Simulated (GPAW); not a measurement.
# Screening of a field by 1T-SbSI monolayer

How does 1T-SbSI monolayer screen a perpendicular field?

Method: GPAW, PAW setups; layer in a repeated cell with vacuum, relaxation of atoms and in-plane cell, in the first sound run; inputs show where later runs differ, in GPAW 26.7.0.

## (1) The starting structure

The cell holds 3 atoms: 1 I, 1 Sb and 1 S. Its edges and angles: a = 4.137 Å, b = 4.137 Å, c = 16.872 Å, α = 90.0°, β = 90.0°, γ = 120.0°. Vacuum lies along c.

Coordinates:

```
I Sb S
1.0
     4.13700    0.00000    0.00000
    -2.06850    3.58275    0.00000
     0.00000    0.00000   16.87190
I Sb S
1 1 1
Direct
  0.66667 0.33333 0.41489
  0.00000 0.00000 0.52135
  0.33333 0.66667 0.58511
```

## (2) Relaxation

Forces are removed first; all later runs use this geometry.

The input, run.py:

```python
import json
import numpy as np
from ase import Atoms
from ase.filters import FrechetCellFilter
from ase.optimize import BFGS
from gpaw import GPAW, PW

slab = Atoms(
    ['I', 'Sb', 'S'],
    positions=[
        [2.06850, 1.19425, 7.00000],
        [0.00000, 0.00000, 8.79610],
        [-0.00000, 2.38850, 9.87193]],
    cell=[[4.137, 0.0, 0.0], [-2.0685, 3.58275, 0.0], [0.0, 0.0, 16.8719]],
    pbc=[True, True, True])

slab.calc = GPAW(mode=PW(600), xc='PBE', kpts={'size': (9, 9, 1), 'gamma': True},
                 occupations={'name': 'fermi-dirac', 'width': 0.05}, nbands='160%',
                 convergence={'density': 1e-05}, maxiter=200,
                 symmetry={'tolerance': 1e-3}, txt='slab.txt')
result = {}
# The in-plane cell is free; stress needs a cell that repeats along all three vectors
path = []
opt = BFGS(FrechetCellFilter(slab, mask=[1, 1, 0, 0, 0, 1]), maxstep=0.2)
opt.attach(lambda: path.append((slab.get_potential_energy(), slab.positions.tolist(), slab.get_forces().tolist())))
result['relaxed'] = bool(opt.run(fmax=0.02, steps=45))
result['path'] = path
result['cell'] = slab.cell.tolist()
print('in-plane lattice', slab.cell.cellpar().round(4)[[0, 1, 5]])
energy = slab.get_potential_energy()
fermi = slab.calc.get_fermi_level()
v = slab.calc.get_electrostatic_potential().mean((0, 1)) - fermi
n = slab.calc.get_pseudo_density().mean((0, 1))
L = slab.cell[2, 2]
z = np.arange(len(v)) * L / len(v)
low, high = slab.positions[:, 2].min(), slab.positions[:, 2].max()
below, above = np.interp([low - 4.8, high + 4.8], z, v)
slopes = [np.interp(x, z, np.gradient(v, z)) for x in (low - 4.8, high + 4.8)]
eps = np.array([[slab.calc.get_eigenvalues(k, s) for k in range(len(slab.calc.get_ibz_k_points()))]
                for s in range(slab.calc.get_number_of_spins())]) - fermi
top, bottom = eps[eps < 0].max(), eps[eps > 0].min()
dipole = slab.get_dipole_moment()[2]
print(f'energy {energy:.4f} eV, Fermi level {fermi:.4f} eV, dipole {dipole:.5f} e A')
print(f'potential 4.8 A off the faces, from the Fermi level: lower {below:.4f} eV, upper {above:.4f} eV')
print(f'slope of the potential there: lower {slopes[0]:.5f}, upper {slopes[1]:.5f} eV/A')
print(f'nearest levels on the mesh: {top:.4f} and {bottom:.4f} eV')
print('magnetic moment', round(slab.get_magnetic_moment(), 3))
result.update(energy=energy, fermi=fermi, dipole=dipole, below=below, above=above, slopes=slopes, edges=[top, bottom],
              z=z.tolist(), v=v.tolist(), n=n.tolist(), positions=slab.positions.tolist(),
              forces=slab.get_forces(apply_constraint=False).tolist(), moments=slab.get_magnetic_moments().tolist())
json.dump(result, open('result.json', 'w'))
```

Command:

```console
$ OMP_NUM_THREADS=1 OPENBLAS_NUM_THREADS=1 python run.py
```

What it wrote:

```text
Step          Energy          fmax
BFGS:    0      -10.391527        1.898100
BFGS:    1      -10.488135        1.575034
BFGS:    2      -10.703361        0.474446
BFGS:    3      -10.718402        0.351218
BFGS:    4      -10.729372        0.410243
BFGS:    5      -10.748232        0.467309
BFGS:    6      -10.773235        0.423259
BFGS:    7      -10.792328        0.254258
BFGS:    8      -10.800580        0.119544
BFGS:    9      -10.801567        0.084701
BFGS:   10      -10.801750        0.059712
BFGS:   11      -10.801920        0.013294
in-plane lattice [  4.0838   4.0838 120.    ]
energy -10.8019 eV, Fermi level -1.2626 eV, dipole -0.04818 e A
potential 4.8 A off the faces, from the Fermi level: lower 5.0186 eV, upper 5.1556 eV
slope of the potential there: lower -0.03593, upper -0.03575 eV/A
nearest levels on the mesh: -0.8337 and 0.7397 eV
magnetic moment 0.0
```

Run time: 5.8 min. Hardware: 1 thread of Intel Xeon Platinum 8375C at 2.90GHz (Ice Lake), shared host; peak memory 0.39 GiB.

Numbers from this step:

```
dipole along the normal                    : -0.04818 e·Å
levels nearest the Fermi level on the mesh : -0.8337, 0.7397 eV from the Fermi level
```

The electrostatic potential energy of an electron (without an applied field's), less the Fermi level, planar mean by z:

z (Å), electrostatic potential energy of an electron (without an applied field's), less the Fermi level, planar mean (eV) and a bar from the least value:
```
        0        5.1 ##############################
        1        5.1 ##############################
        2        5.0 ##############################
        3        5.0 ##############################
        4        4.9 ##############################
        5        4.6 #############################
        6       -1.5 ###################
        7      -10.8 ####
        8       -1.6 ###################
        9      -13.5 
       10      -10.5 #####
       11        3.0 ##########################
       12        5.1 ##############################
       13        5.2 ##############################
       14        5.2 ##############################
       15        5.2 ##############################
       16        5.1 ##############################
```

The pseudo valence density, planar mean oscillates, so the rows of the table below give means over windows of 0.5 Å about each position, cut where the curve ends. Its maxima inside the range that stand out by 2 % of the span (Å: e/Å³): 6.15: 0.263, 7.21: 0.288, 8.79: 1.10. Its minima: 6.68: 0.128, 7.91: 0.193.

Table of pseudo valence density, planar mean by z; means over each step:

```
z (Å)  pseudo valence density, planar mean (e/Å³)
  3.0                                      4.8e-5
  3.5                                      2.1e-4
  4.0                                      9.6e-4
  4.5                                     0.00426
  5.0                                      0.0195
  5.5                                      0.0800
  6.0                                       0.213
  6.5                                       0.190
  7.0                                       0.226
  7.5                                       0.239
  8.0                                       0.222
  8.5                                       0.651
  9.0                                       0.890
  9.5                                       0.429
 10.0                                       0.307
 10.5                                       0.248
 11.0                                       0.119
 11.5                                      0.0294
 12.0                                     0.00645
 12.5                                     0.00141
 13.0                                      3.1e-4
 13.5                                      7.0e-5
```

The relaxation lowered the energy of the cell by 0.410 eV (energies extrapolated to zero smearing; the optimiser's log prints free energies). The largest force left on a free atom is 0.013 eV/Å.

## (3) The slab's potential

With the geometry fixed, the planar mean of the potential gives the vacuum level on each side.

This step: GPAW, PAW setups; slab in vacuum (GPAW 26.7.0).

The cell differs from the one that the last finished run ended in (c 16.872 → 17.446 Å).

run.py, as its differences from that of step 2:

```diff
@@ -3,4 +3,2 @@
 from ase import Atoms
-from ase.filters import FrechetCellFilter
-from ase.optimize import BFGS
 from gpaw import GPAW, PW
@@ -10,21 +8,14 @@
     positions=[
-        [2.06850, 1.19425, 7.00000],
-        [0.00000, 0.00000, 8.79610],
-        [-0.00000, 2.38850, 9.87193]],
-    cell=[[4.137, 0.0, 0.0], [-2.0685, 3.58275, 0.0], [0.0, 0.0, 16.8719]],
-    pbc=[True, True, True])
+        [2.04192, 1.17891, 7.00000],
+        [0.00000, 0.00000, 9.13938],
+        [0.00000, 2.35781, 10.44610]],
+    cell=[[4.08384, -0.0, 0.0], [-2.04192, 3.53672, 0.0], [0.0, 0.0, 17.4461]],
+    pbc=[True, True, False])
 
-slab.calc = GPAW(mode=PW(600), xc='PBE', kpts={'size': (9, 9, 1), 'gamma': True},
+slab.calc = GPAW(mode=PW(400), xc='PBE', kpts={'size': (9, 9, 1), 'gamma': True},
                  occupations={'name': 'fermi-dirac', 'width': 0.05}, nbands='160%',
                  convergence={'density': 1e-05}, maxiter=200,
+                 poissonsolver={'dipolelayer': 'xy'},
                  symmetry={'tolerance': 1e-3}, txt='slab.txt')
 result = {}
-# The in-plane cell is free; stress needs a cell that repeats along all three vectors
-path = []
-opt = BFGS(FrechetCellFilter(slab, mask=[1, 1, 0, 0, 0, 1]), maxstep=0.2)
-opt.attach(lambda: path.append((slab.get_potential_energy(), slab.positions.tolist(), slab.get_forces().tolist())))
-result['relaxed'] = bool(opt.run(fmax=0.02, steps=45))
-result['path'] = path
-result['cell'] = slab.cell.tolist()
-print('in-plane lattice', slab.cell.cellpar().round(4)[[0, 1, 5]])
 energy = slab.get_potential_energy()
```

What it wrote:

```text
energy -10.6632 eV, Fermi level -1.3911 eV, dipole -0.03275 e A
potential 4.8 A off the faces, from the Fermi level: lower 4.8869 eV, upper 5.2969 eV
slope of the potential there: lower -0.00015, upper 0.00008 eV/A
nearest levels on the mesh: -0.8333 and 0.7386 eV
magnetic moment 0.0
```

Elapsed: 15 s, on 1 thread; peak memory 0.21 GiB.

This step gave:

```yaml
dipole_along_the_normal: -0.03275 e·Å
levels_nearest_the_fermi_level_on_the_mesh: -0.8333, 0.7386 eV from the Fermi level
upper_work_function: 5.297 eV
lower_work_function: 4.887 eV
upper_ionisation_energy: 6.130 eV
```

Table of electrostatic potential energy of an electron (without an applied field's), less the Fermi level, planar mean by z:

```
z (Å)  electrostatic potential energy of an electron (without an applied field's), less the Fermi level, planar mean (eV)
  0.0                                                                                                                5.09
  0.5                                                                                                                4.89
  1.0                                                                                                                4.89
  1.5                                                                                                                4.89
  2.0                                                                                                                4.89
  2.5                                                                                                                4.89
  3.0                                                                                                                4.89
  3.5                                                                                                                4.89
  4.0                                                                                                                4.88
  4.5                                                                                                                4.86
  5.0                                                                                                                4.75
  5.5                                                                                                                4.27
  6.0                                                                                                                2.14
  6.5                                                                                                               -5.55
  7.0                                                                                                               -15.0
  7.5                                                                                                               -6.32
  8.0                                                                                                              -0.526
  8.5                                                                                                               -4.07
  9.0                                                                                                               -13.5
  9.5                                                                                                               -10.5
 10.0                                                                                                               -6.83
 10.5                                                                                                               -10.6
 11.0                                                                                                              -0.403
 11.5                                                                                                                4.00
 12.0                                                                                                                5.02
 12.5                                                                                                                5.24
 13.0                                                                                                                5.28
 13.5                                                                                                                5.29
 14.0                                                                                                                5.30
 14.5                                                                                                                5.30
 15.0                                                                                                                5.30
 15.5                                                                                                                5.30
 16.0                                                                                                                5.30
 16.5                                                                                                                5.30
 17.0                                                                                                                5.30
```

The pseudo valence density, planar mean oscillates, so the rows of the table below give means over windows of 1 Å about each position, cut where the curve ends. Its maxima inside the range that stand out by 2 % of the span (Å: e/Å³): 6.5: 0.264, 7.5: 0.288, 9.0: 1.05. Its minima: 6.9: 0.145, 8.2: 0.192.

Pseudo valence density, planar mean against z; means over each step:

```
z (Å)  pseudo valence density, planar mean (e/Å³)
    3                                      2.6e-5
    4                                      5.1e-4
    5                                      0.0106
    6                                       0.134
    7                                       0.207
    8                                       0.233
    9                                       0.749
   10                                       0.387
   11                                       0.194
   12                                      0.0224
   13                                      9.9e-4
   14                                      5.1e-5
```

The layer is gapped, so the Fermi level lies somewhere inside the gap, set by smearing and numerics, and these work functions are no property of the material; the band edges below the vacuum level are. The potential is flat to 1.5e-4 eV/Å where it is read, so the vacuum is wide enough.

## (4) Field on

A uniform field along the normal polarises the slab; the atoms stay fixed, so this is the electronic response alone.

run.py, as its differences from that of step 3:

```diff
@@ -4,2 +4,3 @@
 from gpaw import GPAW, PW
+from gpaw.external import ConstantElectricField
 
@@ -18,2 +19,3 @@
                  poissonsolver={'dipolelayer': 'xy'},
+                 external=ConstantElectricField(-0.2, [0, 0, 1]),
                  symmetry={'tolerance': 1e-3}, txt='slab.txt')
```

What it wrote:

```text
energy -10.6785 eV, Fermi level -1.3762 eV, dipole -0.11983 e A
potential 4.8 A off the faces, from the Fermi level: lower 4.3189 eV, upper 5.8203 eV
slope of the potential there: lower -0.00013, upper 0.00013 eV/A
nearest levels on the mesh: -0.8407 and 0.7472 eV
magnetic moment 0.0
```

Run time: 40 s. Hardware: 1 thread; peak memory 0.31 GiB.

This step gave:

```yaml
dipole_along_the_normal: -0.1198 e·Å
levels_nearest_the_fermi_level_on_the_mesh: -0.8407, 0.7472 eV from the Fermi level
potential_below_the_slab_the_applied_field_s_own_ramp_left_out: 4.319 eV from the Fermi level
potential_above_the_slab_the_applied_field_s_own_ramp_left_out: 5.820 eV from the Fermi level
```

Table of electrostatic potential energy of an electron (without an applied field's), less the Fermi level, planar mean by z:

z (Å), electrostatic potential energy of an electron (without an applied field's), less the Fermi level, planar mean (eV) and a bar from the least value:
```
      0.0        5.1 #############################
      0.5        4.3 ############################
      1.0        4.3 ############################
      1.5        4.3 ############################
      2.0        4.3 ############################
      2.5        4.3 ############################
      3.0        4.3 ############################
      3.5        4.3 ############################
      4.0        4.3 ############################
      4.5        4.3 ############################
      5.0        4.2 ############################
      5.5        3.7 ###########################
      6.0        1.6 ########################
      6.5       -6.0 #############
      7.0      -15.3 
      7.5       -6.6 ############
      8.0       -0.7 #####################
      8.5       -4.1 ################
      9.0      -13.4 ###
      9.5      -10.3 #######
     10.0       -6.6 ############
     10.5      -10.2 #######
     11.0        0.0 ######################
     11.5        4.5 ############################
     12.0        5.5 ##############################
     12.5        5.8 ##############################
     13.0        5.8 ##############################
     13.5        5.8 ##############################
     14.0        5.8 ##############################
     14.5        5.8 ##############################
     15.0        5.8 ##############################
     15.5        5.8 ##############################
     16.0        5.8 ##############################
     16.5        5.8 ##############################
     17.0        5.8 ##############################
```

The dipole is now -0.120 e Å, against -0.033 in the run without a field.

[end of part 1 of 2]

[Logs are printed without paths, hosts, clocks, repeated set-up lines and the standing remarks that a program may print on its own settings, such as how far it seeks lower states.]

[Hosts, paths, dates, database ids (printed as entryN), source tags and the programs' standing remarks are cut or masked in the printed files.]
